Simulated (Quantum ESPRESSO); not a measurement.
# Simulated XPS, UPS and emission spectra of Na3AsBr6, part 8 of 11

Wanted: projected DOS of Na3AsBr6, weighted into photoemission and X-ray emission spectra, at several levels of theory.

Quantum ESPRESSO 7.5; DFT, PBE, plane waves, ultrasoft GBRV pseudopotentials, scalar-relativistic (the session's first sound run).

So far. Step 5 (The base run: bands): On this path the gap is indirect, 2.48 eV, with the valence top at W and the conduction bottom at L. The least direct gap is 2.70 eV. Step 6 (With spin–orbit coupling: self-consistent run): The run ends at a pressure of -0.06 GPa, with forces up to 0.0052 eV/Å.

## (9) With spin–orbit coupling: bands

Level of this step: DFT, PBE, plane waves, norm-conserving PseudoDojo pseudopotentials, with spin-orbit coupling (Quantum ESPRESSO).

File bands.in:

```
&control
  calculation = 'bands'
  prefix = 'pes'
  outdir = './tmp'
  pseudo_dir = './pp'
  verbosity = 'high'
/
&system
  ibrav = 0
  nat = 10
  ntyp = 3
  ecutwfc = 88.0
  ecutrho = 352.0
  occupations = 'smearing'
  nbnd = 132
  smearing = 'fd'
  degauss = 0.00147
  noncolin = .true.
  lspinorb = .true.
/
&electrons
  conv_thr = 6e-08
  mixing_beta = 0.5
  electron_maxstep = 120
  diago_full_acc = .true.
/
ATOMIC_SPECIES
Br 79.9040 Br.upf
As 74.9216 As.upf
Na 22.9898 Na.upf
CELL_PARAMETERS angstrom
 0.000000000 5.507640000 5.507640000
 5.507640000 0.000000000 5.507640000
 5.507640000 5.507640000 0.000000000
ATOMIC_POSITIONS crystal
Br 0.759626000 0.759626000 0.240374000
Br 0.759626000 0.240374000 0.759626000
Br 0.240374000 0.759626000 0.240374000
Br 0.240374000 0.759626000 0.759626000
Br 0.240374000 0.240374000 0.759626000
Br 0.759626000 0.240374000 0.240374000
As 0.000000000 0.000000000 0.000000000
Na 0.500000000 0.500000000 0.500000000
Na 0.250000000 0.250000000 0.250000000
Na 0.750000000 0.750000000 0.750000000
K_POINTS crystal
92
 0.00000000 0.00000000 0.00000000 1
 0.03333333 0.00000000 0.03333333 1
 0.06666667 0.00000000 0.06666667 1
 0.10000000 0.00000000 0.10000000 1
 0.13333333 0.00000000 0.13333333 1
 0.16666667 0.00000000 0.16666667 1
 ! [... 84 more points ...]
 0.50000000 0.01666667 0.51666667 1
 0.50000000 0.00000000 0.50000000 1
```

Started as:

```sh
$ OMP_NUM_THREADS=1 mpirun -n 4 pw.x -nk 4 -in bands.in > bands.out
```

The program printed:

```text
[banner, memory and clock lines left out]
Program PWSCF v.7.5 starts

          URL

     Atomic positions and unit cell read from directory:
     ./tmp/pes.save/

     Message from routine setup:
     using ibrav=0 with symmetry is DISCOURAGED, use correct ibrav instead

     G-vector sticks info

     bravais-lattice index     =            0
     lattice parameter (alat)  =      14.7190  a.u.
     unit-cell volume          =    2254.8790 (a.u.)^3
     number of atoms/cell      =           10
     number of atomic types    =            3
     number of electrons       =        84.00
     number of Kohn-Sham states=          132
     kinetic-energy cutoff     =      88.0000  Ry
     charge density cutoff     =     352.0000  Ry
     Exchange-correlation= PBE
                           (   1   4   3   4   0   0   0)
     Non magnetic calculation with spin-orbit

     celldm(1)=  14.719037  celldm(2)=   0.000000  celldm(3)=   0.000000
     celldm(4)=   0.000000  celldm(5)=   0.000000  celldm(6)=   0.000000

     crystal axes: (cart. coord. in units of alat)
               a(1) = (   0.000000   0.707107   0.707107 )
               a(2) = (   0.707107   0.000000   0.707107 )
               a(3) = (   0.707107   0.707107   0.000000 )

     reciprocal axes: (cart. coord. in units 2 pi/alat)
               b(1) = ( -0.707107  0.707107  0.707107 )
               b(2) = (  0.707107 -0.707107  0.707107 )
               b(3) = (  0.707107  0.707107 -0.707107 )

     PseudoPot. # 1 for Br read from file:
     ./pp/Br.upf
     Pseudo is Norm-conserving + core correction, Zval =  7.0
     Generated using ONCVPSP code by D. R. Hamann
     Using radial grid of 1110 points, 10 beta functions with:
                l(1) =   0
                l(2) =   0
                l(3) =   1
[...]
PseudoPot. # 2 for As read from file:
     ./pp/As.upf
     Pseudo is Norm-conserving + core correction, Zval = 15.0
     Generated using ONCVPSP code by D. R. Hamann
     Using radial grid of 1358 points, 10 beta functions with:
[...]
PseudoPot. # 3 for Na read from file:
     ./pp/Na.upf
     Pseudo is Norm-conserving, Zval =  9.0
     Generated using ONCVPSP code by D. R. Hamann
     Using radial grid of 1992 points,  6 beta functions with:
[...]
l(5) =   1
                l(6) =   1

     atomic species   valence    mass     pseudopotential
     Br                7.00    79.90400     Br( 1.00)
     As               15.00    74.92160     As( 1.00)
     Na                9.00    22.98980     Na( 1.00)

     48 Sym. Ops., with inversion, found

                                    s                        frac. trans.

      isym =  1     identity

 cryst.   s( 1) = (     1          0          0      )
                  (     0          1          0      )
                  (     0          0          1      )

[...]
cart.    s(47) = ( -0.0000000 -0.0000000  1.0000000 )
[...]
isym = 48     inv. 120 deg rotation - cart. axis [-1,-1,1]

 cryst.   s(48) = (     0          1          0      )
[...]
cart.    s(48) = (  0.0000000  0.0000000  1.0000000 )
                  ( -1.0000000  0.0000000 -0.0000000 )
                  ( -0.0000000  1.0000000 -0.0000000 )

   Cartesian axes

     site n.     atom                  positions (alat units)
         1        Br     tau(   1) = (   0.7071068   0.7071068   1.0742734  )
         2        Br     tau(   2) = (   0.7071068   1.0742734   0.7071068  )
         3        Br     tau(   3) = (   0.7071068   0.3399402   0.7071068  )
[...]
7        As     tau(   7) = (   0.0000000   0.0000000   0.0000000  )
         8        Na     tau(   8) = (   0.7071068   0.7071068   0.7071068  )
         9        Na     tau(   9) = (   0.3535534   0.3535534   0.3535534  )
        10        Na     tau(  10) = (   1.0606602   1.0606602   1.0606602  )

   Crystallographic axes

     site n.     atom                  positions (cryst. coord.)
[...]
5        Br     tau(   5) = (  0.2403740  0.2403740  0.7596260  )
         6        Br     tau(   6) = (  0.7596260  0.2403740  0.2403740  )
         7        As     tau(   7) = (  0.0000000  0.0000000  0.0000000  )
         8        Na     tau(   8) = (  0.5000000  0.5000000  0.5000000  )
         9        Na     tau(   9) = (  0.2500000  0.2500000  0.2500000  )
        10        Na     tau(  10) = (  0.7500000  0.7500000  0.7500000  )

     number of k points=    92  Fermi-Dirac smearing, width (Ry)=  0.0015
                       cart. coord. in units 2pi/alat
        k(    1) = (   0.0000000   0.0000000   0.0000000), wk =   0.0108696
        k(    2) = (   0.0000000   0.0471404  -0.0000000), wk =   0.0108696
        k(    3) = (   0.0000000   0.0942809  -0.0000000), wk =   0.0108696
[...]
cryst. coord.
[...]
k(   91) = (   0.5000000   0.0166667   0.5166667), wk =   0.0108696
        k(   92) = (   0.5000000   0.0000000   0.5000000), wk =   0.0108696

     Dense  grid:   251351 G-vectors     FFT dimensions: (  90,  90,  90)

     Dynamical RAM for                 wfc:     126.63 MB

     Dynamical RAM for     wfc (w. buffer):     126.63 MB

     Dynamical RAM for           str. fact:      11.51 MB

     Dynamical RAM for           local pot:       0.00 MB

     Dynamical RAM for          nlocal pot:     134.30 MB

     Dynamical RAM for                qrad:      11.83 MB

     Dynamical RAM for          rho,v,vnew:     112.77 MB

     Dynamical RAM for           G-vectors:      16.30 MB

     Dynamical RAM for          h,s,v(r/c):       3.19 MB

     Dynamical RAM for          <psi|beta>:       1.13 MB

     Dynamical RAM for                 psi:     253.25 MB

     Dynamical RAM for                hpsi:     253.25 MB

     Dynamical RAM for      wfcinit/wfcrot:     190.34 MB

     The potential is recalculated from file :
     ./tmp/pes.save/charge-density

     Starting wfcs are   96 randomized atomic wfcs +   36 random wfcs

     Band Structure Calculation
     Davidson diagonalization with overlap

     Computing kpt #:     1  of    23 on this pool

     Computing kpt #:     2  of    23 on this pool

     Computing kpt #:     3  of    23 on this pool

     Computing kpt #:     4  of    23 on this pool

     Computing kpt #:     5  of    23 on this pool
```

It took 7.5 min on 4 MPI ranks of AMD EPYC 9B45 (Zen 5), shared host.

The run was cut off at its time limit.

## (10) With LDA: self-consistent run

This step: DFT, LDA, plane waves, ultrasoft GBRV pseudopotentials, scalar-relativistic (Quantum ESPRESSO 7.5).

The run is repeated with LDA on the same cell, to see how much the levels hang on the functional.

File scf.in:

```
&control
  calculation = 'scf'
  prefix = 'pes'
  outdir = './tmp'
  pseudo_dir = './pp'
  tprnfor = .true.
  tstress = .true.
/
&system
  ibrav = 0
  nat = 10
  ntyp = 3
  ecutwfc = 40.0
  ecutrho = 200.0
  occupations = 'smearing'
  nbnd = 61
  smearing = 'fd'
  degauss = 0.00147
/
&electrons
  conv_thr = 6e-08
  mixing_beta = 0.5
  electron_maxstep = 120
/
ATOMIC_SPECIES
Br 79.9040 br_lda_v1.4.uspp.F.UPF
As 74.9216 as_lda_v1.uspp.F.UPF
Na 22.9898 na_lda_v1.5.uspp.F.UPF
CELL_PARAMETERS angstrom
 0.000000000 5.507640000 5.507640000
 5.507640000 0.000000000 5.507640000
 5.507640000 5.507640000 0.000000000
ATOMIC_POSITIONS crystal
Br 0.759626000 0.759626000 0.240374000
Br 0.759626000 0.240374000 0.759626000
Br 0.240374000 0.759626000 0.240374000
Br 0.240374000 0.759626000 0.759626000
Br 0.240374000 0.240374000 0.759626000
Br 0.759626000 0.240374000 0.240374000
As 0.000000000 0.000000000 0.000000000
Na 0.500000000 0.500000000 0.500000000
Na 0.250000000 0.250000000 0.250000000
Na 0.750000000 0.750000000 0.750000000
K_POINTS automatic
4 4 4 0 0 0
```

Started as:

```sh
$ OMP_NUM_THREADS=1 mpirun -n 4 pw.x -nk 4 -in scf.in > scf.out
```

The program printed:

```text
[banner, memory and clock lines left out]
Program PWSCF v.7.5 starts

          URL

     Message from routine setup:
     using ibrav=0 with symmetry is DISCOURAGED, use correct ibrav instead

     G-vector sticks info

     bravais-lattice index     =            0
     lattice parameter (alat)  =      14.7190  a.u.
     unit-cell volume          =    2254.8790 (a.u.)^3
     number of atoms/cell      =           10
     number of atomic types    =            3
     number of electrons       =        74.00
     number of Kohn-Sham states=           61
     kinetic-energy cutoff     =      40.0000  Ry
     charge density cutoff     =     200.0000  Ry
     scf convergence threshold =      6.0E-08
     mixing beta               =       0.5000
     number of iterations used =            8  plain     mixing
     Exchange-correlation=  SLA  PZ   NOGX NOGC
                           (   1   1   0   0   0   0   0)

     celldm(1)=  14.719037  celldm(2)=   0.000000  celldm(3)=   0.000000
     celldm(4)=   0.000000  celldm(5)=   0.000000  celldm(6)=   0.000000

     crystal axes: (cart. coord. in units of alat)
               a(1) = (   0.000000   0.707107   0.707107 )
               a(2) = (   0.707107   0.000000   0.707107 )
               a(3) = (   0.707107   0.707107   0.000000 )

     reciprocal axes: (cart. coord. in units 2 pi/alat)
               b(1) = ( -0.707107  0.707107  0.707107 )
               b(2) = (  0.707107 -0.707107  0.707107 )
               b(3) = (  0.707107  0.707107 -0.707107 )

     PseudoPot. # 1 for Br read from file:
     ./pp/br_lda_v1.4.uspp.F.UPF
     Pseudo is Ultrasoft + core correction, Zval =  7.0
     Generated by new atomic code, or converted to UPF format
     Using radial grid of  879 points,  6 beta functions with:
                l(1) =   0
                l(2) =   0
                l(3) =   1
                l(4) =   1
                l(5) =   2
                l(6) =   2
     Q(r) pseudized with  8 coefficients,  rinner =    1.100   1.100   1.100
                                                       1.100   1.100

     PseudoPot. # 2 for As read from file:
     ./pp/as_lda_v1.uspp.F.UPF
     Pseudo is Ultrasoft + core correction, Zval =  5.0
     Generated by new atomic code, or converted to UPF format
     Using radial grid of  875 points,  6 beta functions with:
                l(1) =   0
                l(2) =   0
                l(3) =   1
                l(4) =   1
                l(5) =   2
                l(6) =   2
     Q(r) pseudized with  8 coefficients,  rinner =    1.300   1.300   1.300
                                                       1.300   1.300

     PseudoPot. # 3 for Na read from file:
     ./pp/na_lda_v1.5.uspp.F.UPF
     Pseudo is Ultrasoft, Zval =  9.0
     Generated by new atomic code, or converted to UPF format
     Using radial grid of  819 points,  5 beta functions with:
                l(1) =   0
                l(2) =   0
                l(3) =   1
                l(4) =   1
                l(5) =   2
     Q(r) pseudized with  8 coefficients,  rinner =    1.250   1.250   1.250
                                                       1.250   1.250

     atomic species   valence    mass     pseudopotential
     Br                7.00    79.90400     Br( 1.00)
     As                5.00    74.92160     As( 1.00)
     Na                9.00    22.98980     Na( 1.00)

     48 Sym. Ops., with inversion, found

   Cartesian axes

     site n.     atom                  positions (alat units)
         1        Br     tau(   1) = (   0.7071068   0.7071068   1.0742734  )
         2        Br     tau(   2) = (   0.7071068   1.0742734   0.7071068  )
         3        Br     tau(   3) = (   0.7071068   0.3399402   0.7071068  )
         4        Br     tau(   4) = (   1.0742734   0.7071068   0.7071068  )
         5        Br     tau(   5) = (   0.7071068   0.7071068   0.3399402  )
         6        Br     tau(   6) = (   0.3399402   0.7071068   0.7071068  )
         7        As     tau(   7) = (   0.0000000   0.0000000   0.0000000  )
         8        Na     tau(   8) = (   0.7071068   0.7071068   0.7071068  )
         9        Na     tau(   9) = (   0.3535534   0.3535534   0.3535534  )
        10        Na     tau(  10) = (   1.0606602   1.0606602   1.0606602  )

     number of k points=     8  Fermi-Dirac smearing, width (Ry)=  0.0015
                       cart. coord. in units 2pi/alat
        k(    1) = (   0.0000000   0.0000000   0.0000000), wk =   0.0312500
        k(    2) = (   0.1767767   0.1767767  -0.1767767), wk =   0.2500000
        k(    3) = (  -0.3535534  -0.3535534   0.3535534), wk =   0.1250000
        k(    4) = (   0.3535534   0.0000000   0.0000000), wk =   0.1875000
        k(    5) = (  -0.1767767  -0.5303301   0.5303301), wk =   0.7500000
        k(    6) = (   0.0000000  -0.3535534   0.3535534), wk =   0.3750000
        k(    7) = (  -0.7071068   0.0000000   0.0000000), wk =   0.0937500
        k(    8) = (  -0.7071068   0.3535534   0.0000000), wk =   0.1875000

     Dense  grid:   107779 G-vectors     FFT dimensions: (  72,  72,  72)

     Smooth grid:    77233 G-vectors     FFT dimensions: (  60,  60,  60)

     Initial potential from superposition of free atoms

     starting charge      73.9831, renormalised to      74.0000
     Starting wfcs are   43 randomized atomic wfcs +   18 random wfcs

     per-process dynamical memory:   113.3 Mb

     Self-consistent Calculation

     iteration #  1     ecut=    40.00 Ry     beta= 0.50
     Davidson diagonalization with overlap
     ethr =  1.00E-02,  avg # of iterations =  8.8

     Threshold (ethr) on eigenvalues was too large:
     Diagonalizing with lowered threshold

     Davidson diagonalization with overlap
     ethr =  4.71E-04,  avg # of iterations =  3.8

     total energy              =    -605.11131231 Ry
     estimated scf accuracy    <       0.34302710 Ry

     iteration #  2     ecut=    40.00 Ry     beta= 0.50
     Davidson diagonalization with overlap
     ethr =  4.64E-04,  avg # of iterations =  3.8

     total energy              =    -605.17021994 Ry
     estimated scf accuracy    <       0.17153355 Ry

     iteration #  3     ecut=    40.00 Ry     beta= 0.50
     Davidson diagonalization with overlap
     ethr =  2.32E-04,  avg # of iterations =  2.0

     total energy              =    -605.20719116 Ry
     estimated scf accuracy    <       0.01608569 Ry

     iteration #  4     ecut=    40.00 Ry     beta= 0.50
     Davidson diagonalization with overlap
     ethr =  2.17E-05,  avg # of iterations =  8.5

     total energy              =    -605.20900029 Ry
     estimated scf accuracy    <       0.00115956 Ry

     iteration #  5     ecut=    40.00 Ry     beta= 0.50
     Davidson diagonalization with overlap
     c_bands:  1 eigenvalues not converged
     ethr =  1.57E-06,  avg # of iterations =  9.1

     total energy              =    -605.20906536 Ry
     estimated scf accuracy    <       0.00004025 Ry

     iteration #  6     ecut=    40.00 Ry     beta= 0.50
     Davidson diagonalization with overlap
     ethr =  5.44E-08,  avg # of iterations =  2.5

     total energy              =    -605.20907630 Ry
     estimated scf accuracy    <       0.00000193 Ry

     iteration #  7     ecut=    40.00 Ry     beta= 0.50
     Davidson diagonalization with overlap
     ethr =  2.61E-09,  avg # of iterations =  4.5

     total energy              =    -605.20907727 Ry
     estimated scf accuracy    <       0.00000078 Ry

     iteration #  8     ecut=    40.00 Ry     beta= 0.50
     Davidson diagonalization with overlap
     ethr =  1.05E-09,  avg # of iterations =  2.0

     total energy              =    -605.20907735 Ry
     estimated scf accuracy    <       0.00000006 Ry

     iteration #  9     ecut=    40.00 Ry     beta= 0.50
     Davidson diagonalization with overlap
     ethr =  8.11E-11,  avg # of iterations =  3.5

     End of self-consistent calculation

          k = 0.0000 0.0000 0.0000 (  9577 PWs)   bands (ev):

   -50.3432 -50.3432 -48.9234 -22.8140 -22.8140 -22.8140 -22.8139 -22.8139
   -22.8139 -21.4383 -21.4383 -21.4383 -13.3341 -12.5062 -12.5062 -12.5062
   -12.2749 -12.2749  -8.8600  -2.9213  -2.9213  -2.9213  -1.3512  -1.3512
    -1.3512  -0.4693  -0.3055  -0.3055   0.0357   0.0357   0.0357   0.0845
     0.0845   0.0845   0.7185   0.7185   0.7185   3.6581   3.7739   3.7739
     3.7739   4.4977   7.5617   7.5618   7.7089   7.7089   7.7089   8.5292
     8.7474   8.7474   8.7474   8.9063   8.9063   8.9063   9.5430   9.5430
     9.5430  11.2990  11.2990  11.2990  12.0116

          k = 0.1768 0.1768-0.1768 (  9645 PWs)   bands (ev):

   -50.3432 -50.3432 -48.9234 -22.8140 -22.8140 -22.8140 -22.8139 -22.8139
   -22.8139 -21.4383 -21.4383 -21.4383 -13.2972 -12.5651 -12.4888 -12.4888
   -12.2952 -12.2952  -8.8086  -3.0620  -2.7928  -2.7928  -1.2954  -1.2209
    -1.2209  -0.5682  -0.5452  -0.5452  -0.1751  -0.1751   0.1173   0.1524
     0.1524   0.2535   0.5556   0.5556   0.6148   3.4509   4.1306   4.1306
     4.1420   4.8103   7.1981   7.6450   7.6450   7.7949   7.9067   7.9067
     8.4843   8.4843   8.8333   9.1160   9.3145   9.3145   9.8061   9.8394
     9.8394  10.6559  10.6559  11.5208  11.7776

          k =-0.3536-0.3536 0.3536 (  9684 PWs)   bands (ev):

   -50.3432 -50.3432 -48.9234 -22.8139 -22.8139 -22.8139 -22.8139 -22.8139
   -22.8139 -21.4383 -21.4382 -21.4382 -13.2542 -12.6295 -12.4666 -12.4666
[...]
10.3149  10.7946  10.7946  11.1481  11.3903

          k = 0.3536 0.0000 0.0000 (  9613 PWs)   bands (ev):

[...]
9.9872  10.7699  10.7699  10.9884  11.1956

          k =-0.1768-0.5303 0.5303 (  9646 PWs)   bands (ev):

[...]
10.3417  10.5187  10.7030  10.9135  11.2099

          k = 0.0000-0.3536 0.3536 (  9645 PWs)   bands (ev):

[...]
10.1972  10.4104  10.4411  11.3724  11.5525

          k =-0.7071 0.0000 0.0000 (  9640 PWs)   bands (ev):

[...]
8.1445   8.2685   9.2486   9.8908  10.0332  10.0346  10.0346  10.1654
    10.1654  10.2386  10.8264  10.9997  10.9998

          k =-0.7071 0.3536 0.0000 (  9620 PWs)   bands (ev):

   -50.3432 -50.3432 -48.9234 -22.8140 -22.8140 -22.8139 -22.8139 -22.8139
   -22.8139 -21.4383 -21.4383 -21.4383 -13.2341 -12.5576 -12.5151 -12.5151
   -12.3495 -12.3029  -8.7292  -2.8721  -2.7427  -2.7427  -1.1992  -1.1992
    -1.1227  -0.8064  -0.5951  -0.4368  -0.4368  -0.1047  -0.1047  -0.0807
    -0.0630  -0.0565   0.4166   0.4166   0.7491   4.0113   4.2148   4.2148
     5.4949   5.4949   6.4641   6.5886   7.6348   7.6457   7.6457   7.8279
     8.4844   8.7899   8.7899   9.4055   9.6233   9.6233  10.0894  10.2885
    10.3953  10.3953  10.5150  10.9114  11.3351

     the Fermi energy is     2.4062 ev

!    total energy              =    -605.20907737 Ry
     estimated scf accuracy    <          5.2E-10 Ry
     smearing contrib. (-TS)   =      -0.00000000 Ry
     internal energy E=F+TS    =    -605.20907737 Ry

     The total energy is F=E-TS. E is the sum of the following terms:
     one-electron contribution =    -289.31882286 Ry
     hartree contribution      =     165.36306605 Ry
     xc contribution           =    -227.72063477 Ry
     ewald contribution        =    -253.53268579 Ry

     convergence has been achieved in   9 iterations

     Forces acting on atoms (cartesian axes, Ry/au):

     atom    1 type  1   force =     0.00000000   -0.00000000    0.00580160
     atom    2 type  1   force =     0.00000000    0.00580160   -0.00000000
     atom    3 type  1   force =     0.00000000   -0.00580160   -0.00000000
     atom    4 type  1   force =     0.00580160   -0.00000000    0.00000000
     atom    5 type  1   force =    -0.00000000    0.00000000   -0.00580160
     atom    6 type  1   force =    -0.00580160    0.00000000   -0.00000000
     atom    7 type  2   force =     0.00000000   -0.00000000    0.00000000
     atom    8 type  3   force =    -0.00000000   -0.00000000    0.00000000
     atom    9 type  3   force =     0.00000000    0.00000000   -0.00000000
     atom   10 type  3   force =     0.00000000    0.00000000   -0.00000000

     Total force =     0.014211     Total SCF correction =     0.000002

     Computing stress (Cartesian axis) and pressure

          total   stress  (Ry/bohr**3)                   (kbar)     P=      -22.07
  -0.00015000   0.00000000   0.00000000          -22.07        0.00        0.00
   0.00000000  -0.00015000   0.00000000            0.00      -22.07        0.00
   0.00000000   0.00000000  -0.00015000            0.00        0.00      -22.07

     XML data file, charge density, pseudopotentials, collected wavefunctions

                                        0.00s GPU  (     140 calls)
```

Wall time 17 s (4 MPI ranks).

Numbers from this step:

```
free energy       : -8234.2890 eV
Fermi energy      : 2.406 eV
pressure          : -2.207 GPa
gap on the k-mesh : 2.373 eV
```

At this level the gap is 2.37 eV on the k-mesh of the self-consistent run, which can miss the band edges.

(Continued in part 9 of 11.)

[Logs are printed without paths, hosts, clocks, repeated set-up lines and the standing remarks that a program may print on its own settings, such as how far it seeks lower states.]

[Hosts, paths, dates, database ids (printed as entryN), source tags and the programs' standing remarks are cut or masked in the printed files.]

[Maps of the electrostatic potential energy from the unnamed code leave out the sawtooth potential of an applied field or a dipole correction, so their vacuum need not be flat; work functions include it.]

[Peak lists hold at most the 14 tallest peaks of each spectrum; further lines can be left out.]
